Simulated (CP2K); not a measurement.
# Core excitations of allylamine, part 3 of 3

Wanted: line positions and strengths at the C K edge of allylamine.

CP2K 2026.2; core excitations of allylamine by linear-response TDDFT with core-valence separation.

So far. Step 4 (GW2X correction, C K edge): Against PBEh(45%) in aug-cc-pVDZ, the leading lines move by +6.17 eV (C1, to 287.19), +6.00 eV (C2, to 287.08) and +6.24 eV (C3, to 290.37). Step 6 (Another basis, C K edge): Against PBEh(45%) in aug-cc-pVDZ, the leading lines move by -0.02 eV (C1, to 281.00) and +0.05 eV (C2, to 281.13). For C3 the rule picks another line of the list in the two runs, so no shift is given. The next line of C1 over the strength cut lies 4.63 eV higher, against 2.92.

## 7. Full TDDFT, C K edge

Level of this step: core excitations by linear-response TDDFT with core-valence separation, all-electron GAPW, PBEh(45%) (CP2K).

Changed: the Tamm–Dancoff approximation dropped. The orbitals of the earlier run with this functional and basis are copied in, so most of the SCF is skipped.

The input, run.inp:

```
&GLOBAL
  PROJECT mol
  RUN_TYPE ENERGY
  PRINT_LEVEL LOW
  PREFERRED_DIAG_LIBRARY SCALAPACK
&END GLOBAL
&FORCE_EVAL
  &DFT
    BASIS_SET_FILE_NAME EMSL_BASIS_SETS
    POTENTIAL_FILE_NAME POTENTIAL
    AUTO_BASIS RI_XAS MEDIUM
    CHARGE 0
    &MGRID
      CUTOFF 300
      REL_CUTOFF 50
      NGRIDS 5
    &END MGRID
    &QS
      METHOD GAPW
    &END QS
    &POISSON
      PERIODIC NONE
      PSOLVER WAVELET
    &END POISSON
    &SCF
      SCF_GUESS RESTART
      EPS_SCF 1.0E-07
      MAX_SCF 60
    &END SCF
    &XC
      &XC_FUNCTIONAL
        &HYB_GGA_XC_PBEH
          _BETA 0.45
        &END HYB_GGA_XC_PBEH
      &END XC_FUNCTIONAL
      &HF
        FRACTION 0.45
        &MEMORY
          MAX_MEMORY 3600
        &END MEMORY
      &END HF
    &END XC
    &XAS_TDP
      &DONOR_STATES
        DEFINE_EXCITED BY_INDEX
        ATOM_LIST 1 2 3
        STATE_TYPES 1s 1s 1s
        N_SEARCH 4
        LOCALIZE
      &END DONOR_STATES
      TAMM_DANCOFF F
      N_EXCITED 30
      GRID C 150 200
      &KERNEL
        RI_REGION 3
        &XC_FUNCTIONAL
          &HYB_GGA_XC_PBEH
            _BETA 0.45
          &END HYB_GGA_XC_PBEH
        &END XC_FUNCTIONAL
        &EXACT_EXCHANGE
          FRACTION 0.45
        &END EXACT_EXCHANGE
      &END KERNEL
    &END XAS_TDP
    &LOCALIZE
    &END LOCALIZE
  &END DFT
  &SUBSYS
    &CELL
      ABC 14 14 14
      PERIODIC NONE
    &END CELL
    &TOPOLOGY
      &CENTER_COORDINATES
      &END CENTER_COORDINATES
    &END TOPOLOGY
    &COORD
      C     1.823532   -0.021325    0.168867
      C     0.633843    0.576000    0.048100
      C    -0.593543   -0.075229   -0.520245
      N    -1.705245    0.012508    0.445089
      H     1.974989   -1.054181   -0.152647
      H     2.685424    0.499478    0.585961
      H     0.498900    1.605815    0.391275
      H    -0.907321    0.476811   -1.421843
      H    -0.345911   -1.104242   -0.844066
      H    -1.500274   -0.560081    1.266004
      H    -2.564394   -0.355552    0.033505
    &END COORD
    &KIND C
      BASIS_SET aug-cc-pVDZ
      POTENTIAL ALL
    &END KIND
    &KIND N
      BASIS_SET aug-cc-pVDZ
      POTENTIAL ALL
    &END KIND
    &KIND H
      BASIS_SET aug-cc-pVDZ
      POTENTIAL ALL
    &END KIND
  &END SUBSYS
&END FORCE_EVAL
```

Run with:

```console
$ OMP_NUM_THREADS=2 cp2k.psmp -i run.inp -o run.out
```

Numbers of over 12 decimals in the logs are rounded to 6 here.

What it wrote:

```text
 [... SCF ...]
 Total energy:                                              -173.084014
 [...]
  # Start of calculations for donor state of type 1s for atom   2 of kind C
    The following localized MO(s) have been associated with the donor state(s)
    based on the overlap with the components of a minimal STO basis:
                                             Spin   MO index     overlap(sum)
                                                1          3          0.98729
[...]
Mulliken population analysis retricted to the associated MO(s) yields:
                                                  Spin  MO index     charge
                                                     1         4      0.988
    Calculations done:
    First singlet XAS excitation energy (eV):                281.017158
  !===========================================================================!
  !     End of TDDFPT driven X-rays absorption spectroscopy calculations      !
  !===========================================================================!
 ENERGY| Total FORCE_EVAL ( QS ) energy [hartree]           -173.084014
```

It took 20 s on 2 threads of Arm Neoverse V2, shared host; peak memory 1.8 GiB; 35 s of CPU time.

Against PBEh(45%) in aug-cc-pVDZ, the leading lines stay where they were.

## 8. Another input, C K edge

In this try the input is made faulty on purpose, to show what that does.

The input, run.inp:

```
&GLOBAL
  PROJECT mol
  RUN_TYPE ENERGY
  PRINT_LEVEL LOW
  PREFERRED_DIAG_LIBRARY SCALAPACK
&END GLOBAL
&FORCE_EVAL
  &DFT
    BASIS_SET_FILE_NAME EMSL_BASIS_SETS
    POTENTIAL_FILE_NAME POTENTIAL
    AUTO_BASIS RI_XAS MEDIUM
    CHARGE 0
    &MGRID
      CUTOFF 300
      REL_CUTOFF 50
      NGRIDS 5
    &END MGRID
    &QS
      METHOD GAPW
    &END QS
    &POISSON
      PERIODIC NONE
      PSOLVER WAVELET
    &END POISSON
    &SCF
      SCF_GUESS ATOMIC
      EPS_SCF 1.0E-07
      MAX_SCF 60
    &END SCF
    &XC
      &XC_FUNCTIONAL
        &HYB_GGA_XC_PBEH
          _BETA 0.45
        &END HYB_GGA_XC_PBEH
      &END XC_FUNCTIONAL
      &HF
        FRACTION 0.45
        &MEMORY
          MAX_MEMORY 3600
        &END MEMORY
      &END HF
    &END XC
    &XAS_TDP
      &DONOR_STATES
        DEFINE_EXCITED BY_INDEX
        ATOM_LIST 1 2 3
        STATE_TYPES 1s 1s 1s
        N_SEARCH 4
        LOCALIZE
      &END DONOR_STATES
      TAMM_DANCOFF T
      N_EXCITED 30
      GRID C 150 200
      &KERNEL
        RI_REGION 3
        &XC_FUNCTIONAL
          &HYB_GGA_XC_PBEH
            _BETA 0.45
          &END HYB_GGA_XC_PBEH
        &END XC_FUNCTIONAL
        &EXACT_EXCHANGE
          FRACTION 0.45
        &END EXACT_EXCHANGE
      &END KERNEL
    &END XAS_TDP
    &LOCALIZE
    &END LOCALIZE
  &END DFT
  &SUBSYS
    &CELL
      ABC 8 8 8
      PERIODIC NONE
    &END CELL
    &TOPOLOGY
      &CENTER_COORDINATES
      &END CENTER_COORDINATES
    &END TOPOLOGY
    &COORD
      C     1.823532   -0.021325    0.168867
      C     0.633843    0.576000    0.048100
      C    -0.593543   -0.075229   -0.520245
      N    -1.705245    0.012508    0.445089
      H     1.974989   -1.054181   -0.152647
      H     2.685424    0.499478    0.585961
      H     0.498900    1.605815    0.391275
      H    -0.907321    0.476811   -1.421843
      H    -0.345911   -1.104242   -0.844066
      H    -1.500274   -0.560081    1.266004
      H    -2.564394   -0.355552    0.033505
    &END COORD
    &KIND C
      BASIS_SET aug-cc-pVDZ
      POTENTIAL ALL
    &END KIND
    &KIND N
      BASIS_SET aug-cc-pVDZ
      POTENTIAL ALL
    &END KIND
    &KIND H
      BASIS_SET aug-cc-pVDZ
      POTENTIAL ALL
    &END KIND
  &END SUBSYS
&END FORCE_EVAL
```

What it wrote:

```text
 [... SCF ...]
 *** WARNING in pw/ps_wavelet_methods.F:234 :: Density non-zero on the ***
 *** edges of the unit cell: wrong results in WAVELET solver           ***
 *** WARNING in pw/ps_wavelet_methods.F:234 :: Density non-zero on the ***
 *** edges of the unit cell: wrong results in WAVELET solver           ***
 *** WARNING in pw/ps_wavelet_methods.F:234 :: Density non-zero on the ***
 *** edges of the unit cell: wrong results in WAVELET solver           ***
 *** WARNING in pw/ps_wavelet_methods.F:234 :: Density non-zero on the ***
[...]
Mulliken population analysis retricted to the associated MO(s) yields:
                                                  Spin  MO index     charge
                                                     1         4      0.988
    Calculations done:
    First singlet XAS excitation energy (eV):                281.019288
  !===========================================================================!
  !     End of TDDFPT driven X-rays absorption spectroscopy calculations      !
  !===========================================================================!
 ENERGY| Total FORCE_EVAL ( QS ) energy [hartree]           -173.084350
[key lines of the parts left out:]
Total energy:                                              -173.084350
```

Run time: 32 s. Hardware: 2 threads; peak memory 1.1 GiB; 58 s of CPU time.

The input has a fault: the box is far too small for the diffuse states. Against PBEh(45%) in aug-cc-pVDZ, the leading lines stay where they were. For C3 the rule picks another line of the list in the two runs, so no shift is given. The next line of C1 over the strength cut lies 1.39 eV higher, against 2.92.

```tsv
atom	energy (eV)	states	strength, one atom
C1 (bonded to C and 2 H)	281.02	1	0.0497
	282.41	1	0.0015
	284.19	1	0.0098
	284.45	1	0.0060
C2 (bonded to 2 C and H)	281.08	1	0.0545
	284.32	1	0.0093
	285.46	1	0.0017
	285.85	1	0.0016
C3 (bonded to C, N and 2 H)	284.29	1	0.0049
	284.69	1	0.0087
	285.10	1	0.0169
	285.51	1	0.0027
```

## 9. The C K edge level by level

```tsv
level	exact exchange (%)	C1 (eV)	C2 (eV)	C3 (eV)
PBE	0	268.27	268.51	269.61
PBEh(45%)	45	281.02	281.08	284.13
PBEh(45%) + GW2X	45	287.19	287.08	290.37
```

Leading lines.

## 10. Summary of results

```json
{
  "C 1s ionisation energy, PBEh(45%) + GW2X": "C1 291.93, C2 291.99 and C3 292.83 eV",
  "C K edge, leading lines, PBEh(45%) + GW2X": "C1 287.19 eV, C2 287.08 eV and C3 290.37 eV"
}
```

**Reading.** At the C K edge the leading line of C1 moves from 268.3 eV (PBE) to 281.0 eV (PBEh(45%)); with GW2X it lies at 287.2 eV (PBEh(45%)). At PBEh(45%) + GW2X the leading lines run from C2 (bonded to 2 C and H) to C3 (bonded to C, N and 2 H) over 3.29 eV. Lines are vertical, at one geometry, with no vibrational structure. GW2X ionisation energies and lines can be off by 1 to 2 eV either way, and a good line position may hide errors that cancel. These values hold no scalar relativity, about 0.1 eV for C 1s. Rydberg lines, and the discretised continuum above threshold, depend on the basis and the box.

[Banner, clock and machine lines of the logs are left out without a mark of their own.]

[Logs are printed without paths, hosts, clocks, repeated set-up lines and the standing remarks that a program may print on its own settings, such as how far it seeks lower states.]

[Hosts, paths, dates, database ids (printed as entryN), source tags and the programs' standing remarks are cut or masked in the printed files.]
